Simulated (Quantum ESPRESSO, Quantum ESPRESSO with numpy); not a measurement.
# Band extrema and thermoelectric coefficients of InGa3P4 (ordered alloy, x = 0.75, cubic ordering, run in its primitive cell, cell built by hand), part 2 of 2

Aim: where do the bands of InGa3P4 (ordered alloy, x = 0.75, cubic ordering, run in its primitive cell, cell built by hand) have their extrema, how heavy are electrons and holes, and what Seebeck coefficient follows?

Quantum ESPRESSO 7.5; DFT PBEsol, scalar-relativistic, plane waves, GBRV ultrasoft pseudopotentials.

So far. Step 6 (Bands along a path): On this path the gap is direct, 1.19 eV, with the valence top at Γ and the conduction bottom at Γ. Step 7 (Effective masses): The refined gap is 1.186 eV, within a few meV of the value on the ground-state mesh. The valence top is threefold here, which spin–orbit coupling would split.

The structure was built from a prototype and need not be the compound's stable phase.

## 8. Transport from the interpolated bands

Boltzmann transport with one relaxation time: doping only moves the chemical potential, and τ drops out of the Seebeck and Hall coefficients.

This step: DFT PBEsol, scalar-relativistic, plane waves, GBRV ultrasoft pseudopotentials (Quantum ESPRESSO with numpy post-processing).

Numbers from this step:

```
hole density-of-states mass at 300 K     : 1.28 m_e, all valleys
electron density-of-states mass at 300 K : 0.108 m_e, all valleys; rough where light
gap used                                 : 1.186 eV
```

Rigid bands, constant relaxation time; rows that the mesh does not resolve are left out; x, y and z agree. Transport, by row, the first 40 of 47 rows:

```
T (K)  doping (cm^-3, + holes)  mu - E_VBM (eV)  S x (uV/K)  sigma/tau x (1/(Ω m s))  kappa_e/tau x (W/(m K s))  S² sigma/tau x (W/(m K² s))  R_H, B along z (cm³/C)  Lorenz number (1e-8 V²/K²)  conductivity mass (m_e)  minority/majority carriers  mean S with tau ~ 1/DOS (uV/K)
  300                 -1.00e21            1.656       -51.8                  7.08e19                    5.00e14                      1.90e11                -0.00668                        2.35                    0.398                    5.60e-30                           -17.1
  300                 -3.00e20            1.542       -91.2                  2.33e19                    1.78e14                      1.94e11                 -0.0232                        2.55                    0.363                    1.50e-27                            -4.3
  300                 -1.00e20            1.463       -92.3                  8.86e18                    7.95e13                      7.54e10                 -0.0678                        2.99                    0.318                    9.70e-26                            21.2
  300                 -3.00e19            1.382         -88                  3.48e18                    3.18e13                      2.69e10                  -0.215                        3.05                    0.243                    7.30e-24                            31.8
  300                 -1.00e19            1.309       -87.7                  1.59e18                    1.26e13                      1.22e10                  -0.646                        2.64                    0.177                    3.80e-22                             -19
  300                 -1.00e18            1.198      -213.5                  2.18e17                    1.29e12                       9.96e9                   -6.42                        1.97                    0.129                    2.70e-19                          -139.4
  300                 -1.00e17            1.131      -401.7                  2.28e16                    1.28e11                       3.69e9                     -64                        1.87                    0.123                    3.70e-17                          -327.3
  300                  1.00e17           0.1524       754.3                  5.80e15                    3.17e10                       3.30e9                    71.6                        1.82                    0.486                    3.80e-17                           680.7
  300                  1.00e18           0.0928       556.1                  5.80e16                    3.16e11                      1.79e10                    7.15                        1.82                    0.486                    3.80e-19                           483.1
  300                  3.00e18            0.064       461.9                  1.74e17                    9.48e11                      3.71e10                    2.38                        1.82                    0.486                    4.20e-20                           390.2
  300                  1.00e19           0.0317       359.5                  5.78e17                    3.15e12                      7.47e10                   0.706                        1.82                    0.488                    3.60e-21                           292.4
  300                  3.00e19          1.00e-4       268.1                  1.73e18                    9.45e12                      1.24e11                    0.23                        1.83                     0.49                    3.50e-22                           211.9
  300                  1.00e20          -0.0423         172                  5.71e18                    3.28e13                      1.69e11                  0.0654                        1.92                    0.493                    2.00e-23                           135.2
  300                  3.00e20          -0.1031        98.2                  1.70e19                    1.11e14                      1.63e11                  0.0201                        2.19                    0.499                    6.50e-25                            66.4
  300                  1.00e21           -0.228        48.9                  5.56e19                    3.84e14                      1.33e11                 0.00564                         2.3                    0.507                    1.60e-27                            36.6
  600                 -1.00e21             1.64      -101.7                  6.84e19                    9.38e14                      7.07e11                -0.00664                        2.29                    0.412                    2.10e-15                           -31.4
  600                 -3.00e20            1.512        -154                  2.27e19                    3.51e14                      5.39e11                 -0.0229                        2.57                    0.372                    8.30e-14                               7
  600                 -1.00e20             1.42      -184.8                  8.52e18                    1.67e14                      2.91e11                 -0.0695                        3.27                    0.331                    1.50e-12                              22
  600                 -3.00e19            1.329      -203.8                  3.11e18                    7.23e13                      1.29e11                  -0.237                        3.87                    0.271                    2.80e-11                           -20.3
  600                 -1.00e19            1.253      -233.1                  1.25e18                    2.91e13                      6.80e10                  -0.727                        3.88                    0.225                    3.70e-10                           -85.2
  600                 -3.00e18            1.178      -299.2                  4.25e17                    9.36e12                      3.81e10                   -2.43                        3.67                    0.199                     5.30e-9                          -169.4
  600                 -1.00e18            1.117      -380.7                  1.49e17                    3.17e12                      2.15e10                   -7.29                        3.56                     0.19                     5.20e-8                          -253.2
  600                 -1.00e17           0.9951      -572.7                  1.52e16                    3.20e11                       4.99e9                   -72.9                         3.5                    0.185                     5.50e-6                          -440.7
  600                  1.00e17           0.3685       842.6                  5.67e15                    6.23e10                       4.02e9                    62.8                        1.83                    0.497                     5.50e-6                             789
  600                  1.00e18           0.2493       644.3                  5.66e16                    6.20e11                      2.35e10                    6.28                        1.82                    0.497                     5.50e-8                             592
  600                  3.00e18           0.1923       549.7                  1.70e17                    1.86e12                      5.14e10                    2.09                        1.83                    0.497                     6.10e-9                           497.7
  600                  1.00e19           0.1292       446.3                  5.66e17                    6.22e12                      1.13e11                   0.626                        1.83                    0.498                    5.40e-10                           394.9
  600                  3.00e19             0.07       352.7                  1.70e18                    1.88e13                      2.11e11                   0.207                        1.84                    0.498                    5.70e-11                           302.9
  600                  1.00e20         -7.00e-4       252.3                  5.64e18                    6.37e13                      3.59e11                   0.061                        1.88                      0.5                    4.30e-12                           206.6
  600                  3.00e20          -0.0813       167.2                  1.68e19                    2.00e14                      4.70e11                  0.0196                        1.98                    0.503                    3.00e-13                           127.2
  600                  1.00e21          -0.2197        90.3                  5.50e19                    7.05e14                      4.48e11                 0.00547                        2.14                    0.513                    6.30e-15                            63.1
  900                 -1.00e21            1.615      -141.5                  6.64e19                    1.30e15                      1.33e12                -0.00651                        2.18                    0.424                    2.20e-10                             -35
  900                 -3.00e20            1.468      -206.2                  2.18e19                    4.90e14                      9.26e11                 -0.0227                         2.5                    0.388                     4.90e-9                            -3.9
  900                 -1.00e20            1.357      -259.4                  7.95e18                    2.20e14                      5.35e11                 -0.0706                        3.07                    0.354                     6.10e-8                           -25.7
  900                 -3.00e19            1.248      -317.8                  2.66e18                    8.75e13                      2.69e11                  -0.247                        3.65                    0.318                     8.30e-7                           -92.1
  900                 -1.00e19            1.156      -384.7                  9.54e17                    3.37e13                      1.41e11                  -0.765                        3.93                    0.296                     8.20e-6                          -169.2
  900                 -3.00e18            1.059      -474.5                  2.97e17                    1.09e13                      6.69e10                   -2.59                        4.06                    0.284                     9.60e-5                          -265.5
  900                 -1.00e18           0.9726      -563.7                  1.00e17                    3.83e12                      3.19e10                   -7.79                        4.24                    0.281                     8.70e-4                          -356.9
  900                 -1.00e17           0.7995      -679.8                  1.14e16                    1.77e12                       5.25e9                   -65.5                        17.3                        -                       0.075                          -537.4
  900                  1.00e17           0.5988       664.3                  6.85e15                    2.39e12                       3.02e9                    28.2                        38.9                        -                       0.075                          -365.5
```

Mean of the diagonal. Table of Seebeck coefficient by p-type doping:

```
p-type doping (cm^-3)  300 K (μV/K)  600 K (μV/K)  900 K (μV/K)
               1.0e17           754           843           664
               1.0e18           556           644           694
               3.0e18           462           550           602
               1.0e19           360           446           498
               3.0e19           268           353           404
               1.0e20           172           252           303
               3.0e20          98.2           167           213
               1.0e21          48.9          90.3           127
```

The density of states has structure finer than the step of the table below, so its rows give means over 0.2 eV, whole bins alone (the curve runs from -1.5 to 2.68 eV). Peaks (eV: height): -1.42: 5.90, -0.96: 6.22, 2.60: 6.79.

Table of density of states by energy, zero at the valence-band maximum; means over each step:

```
energy (eV)  density of states (states/eV/cell)
       -1.4                                4.93
       -1.2                                3.96
       -1.0                                4.77
       -0.8                                3.50
       -0.6                                2.25
       -0.4                                1.65
       -0.2                                1.06
        0.0                               0.223
        0.2                                   0
        0.4                                   0
        0.6                                   0
        0.8                                   0
        1.0                                   0
        1.2                             0.00615
        1.4                               0.108
        1.6                                1.04
        1.8                                2.35
        2.0                                2.93
        2.2                                3.94
        2.4                                4.93
```

The hot, lightly doped rows show conduction by both carriers. Its onset is set by the gap, which a semilocal level does not get right.

Settings: bands on 10×10×10 points, 416 star functions (5 a point), sums on 70×70×70; no shift of the gap.

The thermal density-of-states mass of electrons, 0.11 mₑ, agrees with 0.12 mₑ from the curvature and the valley count.

## 9. Summary of results

```yaml
gap: 1.186 eV, direct
valence_band_maximum: Γ
conduction_band_minimum: Γ
electron_masses_m: 0.122, 0.122, 0.122
hole_masses_along_100_from_the_top_branch_down_m: 0.444, 0.444, 0.0944
hole_masses_along_111_from_the_top_branch_down_m: 1.05, 1.05, 0.0758
seebeck_coefficient_at_300_k_n_type_1e19_cm_minus3_x_y_z: -88, -88, -88 µV/K
seebeck_coefficient_at_300_k_p_type_1e19_cm_minus3_x_y_z: 360, 360, 360 µV/K
```

In words: InGa3P4 (ordered alloy, x = 0.75, cubic ordering, run in its primitive cell, cell built by hand) has a direct gap of 1.19 eV at this level, from Γ to Γ, with conductivity masses of 0.12 mₑ (from the curvature) for electrons and 0.49 mₑ (thermal average) for holes. The conduction valley is nearly isotropic. A second conduction valley lies only 0.196 eV higher and fills at high doping or temperature. The valence top is 3-fold degenerate, so holes have several branches whose masses depend on direction. Spin–orbit coupling, left out here, would split a branch off, which lowers the hole density of states and the p-type Seebeck coefficient. At 1e20 cm⁻³ and 300 K the power factor over τ is larger for holes, by a factor of 2.2; equal relaxation times are assumed, which favours heavy bands. In a two-band k·p picture mₑ/m* = 1 + E_P/E_g, which gives a Kane energy of 9 eV: the mass scales with the gap, so a level that opens the gap makes the electrons heavier. Between 1e17 and 1e18 cm⁻³ the Seebeck coefficient of holes falls by 198 µV/K, the (k/e) ln 10 = 198 µV/K a decade of a non-degenerate gas. Semilocal functionals usually give gaps that are too small, and light masses that are too light along with them. Spin–orbit coupling is left out, which can shift and split bands of the heavier elements. One small ordered cell stands for the alloy; a random alloy has other splittings and another bowing.

Wall times in the study that this comes from, which may hold more runs than are used here (Quantum ESPRESSO's pw.x, PBEsol, InGa3P4, 8 atoms, cutoff 45 Ry), all on 4 MPI ranks of Intel Xeon Platinum 8488C (Sapphire Rapids), shared host:

| run | k-mesh | dense mesh | runs | wall time |
| --- | --- | --- | --- | --- |
| SCF | 4×4×4 | – | 2 | 42 to 43 s each |
| cell relaxation | 4×4×4 | – | 1 | 4.4 min |
| states at fixed density | 10×10×10 | 10×10×10 | 1 | 91 s |
| bands at fixed density | – | – | 2 | 1.9 to 7.3 min each |

Each time is that of one step. Some steps read the files of earlier runs, which need not all be listed here.

[Launcher and loader lines and one remark on files are left out of these logs.]

[Logs are printed without paths, hosts, clocks, repeated set-up lines and the standing remarks that a program may print on its own settings, such as how far it seeks lower states.]

[Hosts, paths, dates, database ids (printed as entryN), source tags and the programs' standing remarks are cut or masked in the printed files.]
